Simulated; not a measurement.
# Phonon-limited resistivity of AlNi in the L11 ordering, part 3 of 5

Question: is the lattice of AlNi in the L11 ordering stable, and if so, what are its coupling constant and resistivity?

DFT LDA, scalar-relativistic, plane waves, PAW.

So far. Step 4 (Tight relaxation): The largest force is now zero by symmetry and the largest stress component 8.2e-5 GPa, small enough for phonons. Step 5 (Lattice stability: q 2×2×2, k 8×8×8): Among the solved wavevectors the lowest mode, translations apart, is 98.3 cm⁻¹, so these are real on this k mesh. The relaxed cell has a = 2.672, c = 11.454 Å (conventional setting).

The structure was built from a prototype and need not be the compound's stable phase.

## (6) Coupling and resistivity: q 2×2×2, k 8×8×8, scattering 12×12×12

The cheapest meshes give a first estimate and the cost of a run.

Contents of input.yaml:

```yaml
crystal:
  lattice:
    - [3.463967224, 1.5744436559, 1.5744436559]
    - [1.5744436559, 3.463967224, 1.5744436559]
    - [1.5744436559, 1.5744436559, 3.463967224]
  atoms:
    - { symbol: Al, position: [0.0, 0.0, 0.0] }
    - { symbol: Ni, position: [0.5, 0.5, 0.5] }
kpoints:
  mp_grid: { grid: [8, 8, 8] }
hamiltonian:
  xc: lda
scf:
  occupations: { method: methfessel_paxton, width: 0.2 }
output:
  eigenvalues: true
phonons:
  method: dfpt
  qmesh: [2, 2, 2]
  temperatures: { t_max: 1000, t_step: 50 }
  qpath:
    path:
      - [[0.0, 0.0, 0.0], [0.5, 0.5, 0.5], [0.80611852, 0.19388148, 0.5]]
      - [[0.5, -0.19388148, 0.19388148], [0.5, 0.0, 0.0], [0.0, 0.0, 0.0], [0.34694074, -0.34694074, 0.0]]
      - [[0.65305926, 0.0, 0.34694074], [0.5, 0.0, 0.5], [0.0, 0.0, 0.0]]
    npoints: 10
  electrical_resistivity:
    mesh: [12, 12, 12]
    temperatures: [20.0, 50.0, 77.0, 100.0, 150.0, 200.0, 300.0, 400.0, 600.0, 800.0]
  electron_occupations: "off"
```

Started as:

```bash
$ dft run input.yaml --threads 4 --pin off --max-ram 8192MiB --backend cpu --events-out ev --progress --plain --runs-dir out
```

Numbers of over 12 decimals in the logs are rounded to 6 here.

What it wrote:

```text
[...]
Crystal: 2 atoms, lattice volume = 23.610 Å³
Basis set: ecut = 420 eV, 457 PW (Γ), exchange–correlation on 60×60×60 points (8 copies of the dense FFT grid, shifted against one another)
Bands: 15, of which v1, the nominal top of the filled ones, is band 11 counted from 1 (10 counted from 0)
Symmetry: 12 space group operations
k-points: 65 of 512
[...]
SCF iter   1: F=—  HF=-6287.125661 eV  |F-HF|=—  |Δ(HF+E_count)|=         —  Δρ=1.94e-2  dr2=4.60e-2  ethr=1.77e-3  ⟨swp⟩=4.2  Hψ=4427  notcnv=0
[...]
SCF iter   7: F=-6287.119366 eV  HF=-6287.119366 eV  |F-HF|=7.28e-12  |Δ(HF+E_count)|=  1.80e-10  S|Δr|=    0.00e0  Δρ=2.30e-7  dr2=3.87e-12  ethr=1.00e-12  ⟨swp⟩=4.9  Hψ=5063  notcnv=0
SCF 1 converged in 7 iterations: F = -6287.119366 eV  dr2 = 3.87e-12
[...]
SCF iter   1: F=—  HF=-6287.125661 eV  |F-HF|=—  |Δ(HF+E_count)|=         —  Δρ=1.94e-2  dr2=4.60e-2  ethr=1.77e-3  ⟨swp⟩=4.2  Hψ=4427  notcnv=0
[...]
SCF iter   7: F=-6287.119366 eV  HF=-6287.119366 eV  |F-HF|=8.19e-12  |Δ(HF+E_count)|=  1.80e-10  S|Δr|=    0.00e0  Δρ=2.30e-7  dr2=3.85e-12  ethr=1.00e-12  ⟨swp⟩=1.9  Hψ=3183  notcnv=0
SCF 2 converged in 7 iterations: F = -6287.119366 eV  dr2 = 3.85e-12
[...]
SCF converged after 7 iterations
[...]
Free energy (F): -6287.119366 eV
[...]
Internal energy: -6287.122324 eV  (E = F + TS)
E sigma→0 (E₀):  -6287.120105 eV
Entropy (-TS):   0.002958 eV (1.479 meV/atom)
Fermi energy:    13.775012 eV
[...]
--- Band table (eV; the first three rows and the last of 65) ---
  k-point 0: bands = [... 7 lower, 11.8221, 11.9246, 12.2946, 12.2946, 16.5414, 28.3143, 28.3143, 28.9077]
  k-point 1: bands = [... 7 lower, 11.7083, 11.9897, 12.2475, 13.2326, 16.8497, 24.0144, 26.4799, 28.2308]
  k-point 2: bands = [... 7 lower, 11.4088, 12.0873, 12.4705, 14.3214, 17.6001, 19.7777, 24.8388, 25.1088]
  k-point 64: bands = [... 7 lower, 11.8189, 11.8189, 12.3602, 12.3602, 23.4844, 27.1384, 27.1384, 27.9084]
[...]
ASR residual: 3.725e-5 → 0.000e0 eV/Å²; symmetrization residual: 2.594e-7 eV/Å²
  ASR residual per site (eV/Å²): 1.64e-6 3.73e-5
  Γ frequencies (cm⁻¹): 0.00 0.00 0.00 201.69 201.69 363.17
--- Phonons (arbitrary-q DFPT): 4 irreducible q on the 2×2×2 mesh ---
[...]
interpolated dispersion: 73 rows × 6 modes
[...]
--- Electrical resistivity: potentials and phonons of a 2×2×2 supercell ---
  scattering by harmonic phonons alone, with no dipole-dipole term; scattering by other electrons, impurities, surfaces and spin disorder is left out, and so is spin–orbit coupling
  the resistivity is that of a variational response, whose dependence on the energy is improved iteratively
  at the Fermi level of each mesh (of a tensor a third of its trace):
           mesh   spin    states/(eV spin)  plasma energy (eV)         λ      λ_tr    ħω_log (meV)
       12×12×12                     0.3578              6.4747    0.1957    0.2115          20.290
          6×6×6                     0.3521              6.6249    0.2077    0.2344          21.544
          3×3×3                     0.4865              7.5504    0.3178    0.4162          21.901
  resistivity on the deck's mesh, µΩ·cm:
     T (K)       trace/3  mesh converged            xx            yy            zz    lowest order   relaxation time
     20.00     2.4074e-3              no     2.4074e-3     2.4074e-3     2.4074e-3       7.9723e-3         3.4041e-3
     50.00     1.8273e-1              no     1.8273e-1     1.8273e-1     1.8273e-1       2.9124e-1         1.9027e-1
     77.00     6.5878e-1              no     6.5878e-1     6.5878e-1     6.5878e-1       8.2849e-1         6.3920e-1
    100.00      1.1739e0              no      1.1739e0      1.1739e0      1.1739e0        1.3658e0          1.1235e0
    150.00      2.3746e0              no      2.3746e0      2.3746e0      2.3746e0        2.6100e0          2.2804e0
    200.00      3.5751e0              no      3.5751e0      3.5751e0      3.5751e0        3.8653e0          3.4562e0
    300.00      5.8980e0              no      5.8980e0      5.8980e0      5.8980e0        6.3237e0          5.7400e0
    400.00      8.1552e0              no      8.1552e0      8.1552e0      8.1552e0        8.7328e0          7.9562e0
    600.00      1.2631e1              no      1.2631e1      1.2631e1      1.2631e1        1.3539e1          1.2337e1
    800.00      1.7175e1              no      1.7175e1      1.7175e1      1.7175e1        1.8465e1          1.6766e1
  mean free path at 20 K (of a tensor a third of its trace): 82233 nm by what each carries, 42713 by the Fermi surface alone
[...]
Hall coefficient in a weak field at 77 K (a third of the trace): 5.631e-13 m³/C (as a tensor it moves by 44.0 % between the two finest meshes); by each state's relaxation time: -1.735e-11 m³/C; by a constant relaxation time: -2.718e-12 m³/C
[...]
the resistivity times a path that all electrons share, by the Fermi surface of the deck's mesh alone (a third of the trace): 9.607e-16 Ω·m²
  not converged in the mesh (λ; λ_tr; the resistivity at 20 K by 19.61 %; the resistivity at 50 K by 11.78 %; the resistivity at 77 K by 14.15 %; the resistivity at 100 K by 15.24 %; the resistivity at 150 K by 16.99 %; the resistivity at 200 K by 18.16 %; the resistivity at 300 K by 19.58 %; the resistivity at 400 K by 20.42 %; the resistivity at 600 K by 21.25 %; the resistivity at 800 K by 21.76 %): between neighb [...]
  vibrations of 8 cells: unjudged by the run; compare a larger repeat
  the changes of the potential over all sites missed a rigid shift's by 0.00 % (the site terms' by 0.00 %)
  between the force constants' wavevectors the phonons are obtained by Fourier interpolation alone: phonons.electron_occupations is off
```

It took 70 s on 4 threads of Arm Neoverse V2, shared host; peak memory 0.62 GiB; 4.4 min of CPU time.

This step gave:

```
resistivity at 300 K                 : 5.898 μΩ cm, mean of the axes
coupling constant λ                  : 0.1957
density of states at the Fermi level : 0.3578 states/eV a spin and cell
log mean phonon energy ħω_log        : 20.29 meV
transport coupling constant λ_tr     : 0.2115, 0.2115, 0.2115 (xx, yy, zz)
Drude plasma energy                  : 6.475, 6.475, 6.475 eV (xx, yy, zz)
resistivity times mean free path     : 9.607, 9.607, 9.607 × 10⁻¹⁶ Ω m² (xx, yy, zz)
second-moment phonon energy ħω₂      : 25.64 meV, from the broadened α²F curve
coupling λ by branch                 : 0.0666, 0.0577, 0.0253, 0.00887, 0.0157, 0.0215 (branches by rank of frequency)
```

Some points of the scattering mesh along the symmetry lines, up to three branches each (those of largest λ), at most 39 rows; the frequencies are those of the scattering step, which can differ from the solved and plainly interpolated ones; single rows converge slowly. Mode couplings:

| q1 | q2 | q3 | branch | ħω (meV) | λ_q | half width (meV) |
| --- | --- | --- | --- | --- | --- | --- |
| 0.1667 | 0.1667 | 0.1667 | 1 | 5.64 | 0.0904 | 0.00323 |
| 0.1667 | 0.1667 | 0.1667 | 2 | 5.64 | 0.0904 | 0.00323 |
| 0.1667 | 0.1667 | 0.1667 | 3 | 13.28 | 0.0248 | 0.00492 |
| 0.3333 | 0.3333 | 0.3333 | 1 | 10.21 | 0.145 | 0.017 |
| 0.3333 | 0.3333 | 0.3333 | 2 | 10.21 | 0.145 | 0.017 |
| 0.3333 | 0.3333 | 0.3333 | 5 | 23.63 | 0.0166 | 0.0104 |
| 0.5 | 0 | 0 | 1 | 18.42 | 0.0566 | 0.0216 |
| 0.5 | 0 | 0 | 2 | 23.89 | 0.0441 | 0.0283 |
| 0.5 | 0 | 0 | 6 | 51.98 | 0.0585 | 0.178 |
| 0.3333 | 0 | 0 | 1 | 16.52 | 0.0389 | 0.0119 |
| 0.3333 | 0 | 0 | 2 | 19.43 | 0.0478 | 0.0203 |
| 0.3333 | 0 | 0 | 6 | 46.38 | 0.0534 | 0.129 |
| 0.1667 | 0 | 0 | 1 | 10.29 | 0.0578 | 0.00689 |
| 0.1667 | 0 | 0 | 3 | 15.35 | 0.0427 | 0.0113 |
| 0.1667 | 0 | 0 | 5 | 32.83 | 0.0591 | 0.0716 |
| 0.3333 | 0 | 0.3333 | 1 | 14.47 | 0.0806 | 0.019 |
| 0.3333 | 0 | 0.3333 | 2 | 15.04 | 0.0863 | 0.0219 |
| 0.3333 | 0 | 0.3333 | 3 | 24.09 | 0.0324 | 0.0212 |
| 0.1667 | 0 | 0.1667 | 1 | 8.6 | 0.154 | 0.0128 |
| 0.1667 | 0 | 0.1667 | 2 | 9.72 | 0.142 | 0.0151 |
| 0.1667 | 0 | 0.1667 | 5 | 32.56 | 0.0587 | 0.0699 |

The crystal's axes are tilted against x, y and z, so components by x, y and z mix them. Some states were left unconverged by the eigensolver. By its own test the run is not converged in the mesh. λ = 0.196 and 5.90 μΩ cm at 300 K. The run's own test puts 20 % between its two finest meshes on the component of the resistivity at 300 K that moves most, so it is not converged.

[end of part 3 of 5]

[Logs are printed without paths, hosts, clocks, repeated set-up lines and the standing remarks that a program may print on its own settings, such as how far it seeks lower states.]

[Hosts, paths, dates, database ids (printed as entryN), source tags and the programs' standing remarks are cut or masked in the printed files.]
